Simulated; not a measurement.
# Simulated STM of 1T-CdF2, 2 layers, AA, part 4 of 4

What would an STM show on 1T-CdF2, 2 layers, AA at several biases?

Plane-wave DFT, PBE-D4, built-in PAW (the session's first sound run).

So far, ionisation energy, upper face (eV): step 3 (images and spectra, PBE D4) 8.79; step 4 (another functional: hamiltonian.xc = "r2scan") 9.24; step 5 (another functional: hamiltonian.xc = "rpbe") 8.65; step 6 (another functional: hamiltonian.xc = "hse06") 10.2.

## (8) A changed input

This step: plane-wave DFT, PBE-D4, built-in PAW; Tersoff-Hamann images, but for the change named below.

Another changed input: it repeats the earlier run that gave the images with hamiltonian.pseudopotentials to kind: nc, accuracy: standard; its output block differs too.

Contents of input.yaml:

```yaml
crystal:
  lattice:
    - [3.534372028, 0.0, 0.0]
    - [-1.767186014, 3.0608559627, 0.0]
    - [0.0, 0.0, 23.2508218657]
  atoms:
    - { symbol: F, position: [0.6666666667, 0.3333333333, 0.365578475] }
    - { symbol: Cd, position: [0.0, 0.0, 0.4087424974] }
    - { symbol: F, position: [0.3333333333, 0.6666666667, 0.4515659399] }
    - { symbol: F, position: [0.6666666667, 0.3333333333, 0.5484340601] }
    - { symbol: Cd, position: [0.0, 0.0, 0.5912575026] }
    - { symbol: F, position: [0.3333333333, 0.6666666667, 0.634421525] }
kpoints:
  mp_grid: { grid: [24, 24, 1] }
hamiltonian:
  xc: pbe
  dispersion: d4
  pseudopotentials: { kind: nc, accuracy: standard }
scf:
  occupations: { method: fermi_dirac, width: 0.05 }
  convergence: { dr2_threshold: 1.0e-09 }
  n_extra_bands: 13
efield:
  axis: 3
  dipole_correction: true
  ramp_position: 0.97
  ramp_width: 0.06
output:
  band_densities: [{ e_range: [-2.0, 0] }, { e_range: [0, 2.0] }]
  write_potential: true
  write_density: true
  volumetric_format: npy
basis:
  ecutwfc: "600 eV"
```

Command:

```bash
$ dft run input.yaml --threads 4 --pin off --max-ram 6144MiB --backend cpu --events-out ev --progress --plain --runs-dir out
```

Numbers of over 12 decimals in the logs are rounded to 6 here.

What it wrote:

```text
Warning: basis.ecutwfc = 600 eV is below the records' recommended 1387.780699 eV, and the density's cutoff is lower with it unless basis.ecutrho_ratio is high enough to keep the records' density cutoff: compare with a run at a higher cutoff
Warning: basis.ecutrho_ratio 4 (ecutrho = 2400 eV, dense FFT grid 30×30×192): the grid does not resolve the core-correction charge of F (measure 0.25 e/Å^2.5); warned from 0.08. The energy and each atom's force then go with where the atoms sit on the grid: [figures from the program's tests cut] If this deck is also warned that a cutoff or its ratio is below what is recommended, mend that before anything below. First try basis.xc_grid, which is 1 on this run (the dense grid itself), where it is not refused (2, then 3). Above 1 the core-correction charge is laid on the exchange–correlation grid, and this warning is never given, whether or not the level is enough: [rest of the remark cut]
[...]
Crystal: 6 atoms, lattice volume = 251.532 Å³
Basis set: ecut = 600 eV, 8331 PW (Γ)
Bands: 47, of which v1, the nominal top of the filled ones, is band 34 counted from 1 (33 counted from 0)
Symmetry: 6 space group operations
k-points: 61 of 576 (time reversal used)
[...]
SCF iter   1: F=—  HF=-12188.237911 eV  |F-HF|=—  |Δ(HF+E_count)|=         —  Δρ=9.77e-2  dr2=1.18e1  ethr=3.10e-3  p=0.000 e·Å  D=1.83e-13 V/Å  ΔV_dip=-0.00 eV  dr2_dipole=3.87e-9  V_vac-E_F(+/−)=6.85/6.85 eV  ⟨swp⟩=7.5  Hψ=14091  notcnv=0  defer=129
[...]
SCF iter  10: F=-12184.664427 eV  HF=-12184.664427 eV  |F-HF|=6.62e-10  |Δ(HF+E_count)|=   6.56e-9  Δρ=4.63e-7  dr2=2.84e-10  ethr=1.47e-12  p=0.000 e·Å  D=1.05e-7 V/Å  ΔV_dip=-0.00 eV  dr2_dipole=1.27e-13  V_vac-E_F(+/−)=7.00/7.00 eV  ⟨swp⟩=15.2  Hψ=16043  notcnv=0
SCF 1 converged in 10 iterations: F = -12184.664427 eV  dr2 = 2.84e-10
[...]
SCF converged after 10 iterations
Free energy (F): -12184.664427 eV
[...]
Internal energy: -12184.664427 eV  (E = F + TS)
E sigma→0 (E₀):  -12184.664427 eV
Fermi energy:    -2.167916 eV
Dipole field:    D = -0.000000 V/Å  (p = -0.000000 e·Å, saw-weighted, corrected)
Work function:   Φ+ = 6.9988 eV   Φ− = 6.9990 eV
[...]
--- Band table (eV; the first three rows and the last of 61) ---
  k-point 0: bands = [... 30 lower, -4.1049, -4.1049, -4.0476, -4.0476, -0.4869, 0.4368, 3.0338, 4.0132, ... 9 higher]
  k-point 1: bands = [... 30 lower, -4.1218, -4.1071, -4.0514, -4.0302, -0.4292, 0.4881, 3.0700, 4.0466, ... 9 higher]
  k-point 2: bands = [... 30 lower, -4.1894, -4.1477, -4.1414, -4.0681, -0.2648, 0.6117, 3.1751, 4.1393, ... 9 higher]
  k-point 60: bands = [... 30 lower, -4.5306, -4.5306, -4.2532, -4.2532, 3.9135, 4.2436, 6.2582, 6.8346, ... 9 higher]
--- Band densities, each state counted as filled ---
  window                                       electrons  max residual (eV)  cut levels
  e_range: [-2, 0]                              1.670139             3.7e-6           0
  e_range: [0, 2]                               0.065972             1.8e-4           0
```

Elapsed: 27 s, on 4 threads of Intel Xeon 6975P-C (Granite Rapids), shared host; peak memory 1.5 GiB.

This step gave:

* gap on the k-mesh: 3.543 eV
* dipole along the normal: -4.48e-7 e·Å
* decay constant at -2 V: 1.647 Å⁻¹
* decay constant at +2 V: 1.106 Å⁻¹
* ionisation energy, upper face: 8.861 eV
* electron affinity, upper face: 5.318 eV

Tip height over the top atom over a1 and a2. Constant current at the density 1.947e-06 e/Å^3, sample bias -2 V.

Ten even steps from '_' (2.12 Å) to '@' (2.59 Å), each cell a mean:
```
__..::--==****##%%%%@@@@@@@@@@@@@@@@@@@@%%%%##**++==--::..__
..::==++**####%%%%@@@@@@@@@@@@@@@@@@@@@@%%%%##**++==--::....
--==++**##%%%%@@@@@@@@@@@@@@@@@@@@@@@@@@%%%%##**++==--::::::
++****##%%%%@@@@@@@@@@@@@@@@@@@@@@@@@@@@%%%%##**++====----==
**####%%%%@@@@@@@@@@@@@@@@@@@@@@@@@@@@@@%%%%##**++++======++
##%%%%@@@@@@@@@@@@@@@@@@@@@@@@@@@@@@@@@@%%%%##****++++++****
%%%%@@@@@@@@@@@@@@@@@@@@@@@@@@@@@@@@@@@@%%%%##****++++****##
%%@@@@@@@@@@@@@@@@@@@@@@@@@@@@@@@@@@@@%%%%####********####%%
@@@@@@@@@@@@@@@@@@@@@@@@@@@@@@@@@@@@@@%%%%####******####%%%%
@@@@@@@@@@@@@@@@@@@@@@@@@@@@@@@@@@@@%%%%####******####%%%%@@
@@@@@@@@@@@@@@@@@@@@@@@@@@@@@@@@@@@@%%%%####******####%%%%@@
@@@@@@@@@@@@@@@@@@@@@@@@@@@@@@@@%%%%######******####%%%%%%@@
@@@@@@@@@@@@@@@@@@@@@@@@@@@@%%%%%%####**********####%%%%%%@@
%%@@@@@@@@@@@@@@@@@@@@@@%%%%%%%%####************######%%%%%%
%%%%%%%%%%%%%%%%%%%%%%%%%%######****************########%%%%
##############################********************##########
************************************************************
++++++++++++++++++**********################**********++++++
==------========++++****######################****++++++====
::::::::::--====++****####%%%%%%%%%%%%%%%%####****++====--::
____....::--==++**####%%%%%%%%@@@@@@%%%%%%####**++++==--::..
____..::--==++**####%%%%@@@@@@@@@@@@@@%%%%%%##**++==--::..__
```
Columns: a1 from 0 to 0.967; rows upwards: a2 from 0 to 0.967.

Tip height over the top atom over a1 and a2. Constant current at the density 1.262e-05 e/Å^3, sample bias +2 V.

Ten even steps from '0' (2.455 Å) to '9' (2.540 Å), each cell a mean:
```
555555555555555555555555555555
555555666666666666666665555555
555566667777777777766665555555
555666777888888887776665555555
556667788899998887766655544445
556677889999999887766554444444
556678899999998877665544433444
556778899999998776554433333344
556778999999887765443322222334
556778899998876654332222222334
556778888887765543322111112234
556777888776654432211000112234
556677777766543321100000112234
556667766655433211000000112334
556666665544332110000000112334
556666655443321100000001122344
555555554433221110000111223344
555555544433221111111122233445
555555544433222221222223334445
555555444433333332333333444455
555555544444433333344444445555
555555555554444444444555555555
```
Columns: a1 from 0 to 0.967; rows upwards: a2 from 0 to 0.967.

| quantity | this run | earlier run | difference |
| --- | --- | --- | --- |
| ionisation energy, upper face (eV) | 8.861 | 8.788 | 0.073 |
| electron affinity, upper face (eV) | 5.318 | 5.283 | 0.034 |
| gap on the k-mesh (eV) | 3.543 | 3.505 | 0.039 |
| decay constant at -2 V (Å⁻¹) | 1.647 | 1.730 | -0.083 |
| corrugation at -2 V, setpoint from 2.5 Å (Å) | 0.4823 | 0.6433 | -0.16 |
| decay constant at +2 V (Å⁻¹) | 1.106 | 1.149 | -0.042 |
| corrugation at +2 V, setpoint from 2.5 Å (Å) | 0.08604 | 0.08405 | 0.0020 |

What moves beyond 0.01 in its unit (for the dipole 0.5 % and 5e-5 e·Å, for corrugations under 0.1 Å a tenth of their size): corrugation at -2 V, setpoint from 2.5 Å (-0.161 Å), decay constant at -2 V (-0.0828 Å⁻¹), ionisation energy, upper face (+0.0731 eV), decay constant at +2 V (-0.0425 Å⁻¹) and gap on the k-mesh (+0.0387 eV), among others.

## (9) Outcome

- ionisation energy, upper face: 8.79 eV
- filled states, sample bias -2 V, setpoint the mean density at 2.5 Å: corrugation 0.64 Å, highest over F
- filled states, sample bias -2 V, setpoint the mean density at 4 Å: corrugation 0.27 Å, highest over F
- filled states, sample bias -3 V, setpoint the mean density at 2.5 Å: corrugation 0.55 Å, highest over F
- filled states, sample bias -3 V, setpoint the mean density at 4 Å: corrugation 0.22 Å, highest over F
- empty states, sample bias +2 V, setpoint the mean density at 2.5 Å: corrugation 0.084 Å, highest over F
- empty states, sample bias +2 V, setpoint the mean density at 4 Å: corrugation 0.017 Å, highest over F
- empty states, sample bias +3 V, setpoint the mean density at 2.5 Å: corrugation 0.077 Å, highest over F
- empty states, sample bias +3 V, setpoint the mean density at 4 Å: corrugation 0.018 Å, highest over F

What this shows: The bright spots lie over F in the filled states and over F in the empty states, with corrugations from 0.017 to 0.64 Å. Between 3 and 5 Å the density falls as exp(−2κz) with κ from 1.08 to 1.73 Å⁻¹, so the current drops by a factor of 8.7 to 32 per ångström. Biases count from the Fermi level of the run, which lies in the gap, so windows that don't reach a band edge give no image. The Tersoff-Hamann model takes an s-wave tip and leaves out forces between tip and sample. Images nearer than 3 Å are at the edge of what it can describe. Spin-orbit coupling is left out, which matters for the bands of elements this heavy.

[Logs are printed without paths, hosts, clocks, repeated set-up lines and the standing remarks that a program may print on its own settings, such as how far it seeks lower states.]

[Hosts, paths, dates, database ids (printed as entryN), source tags and the programs' standing remarks are cut or masked in the printed files.]
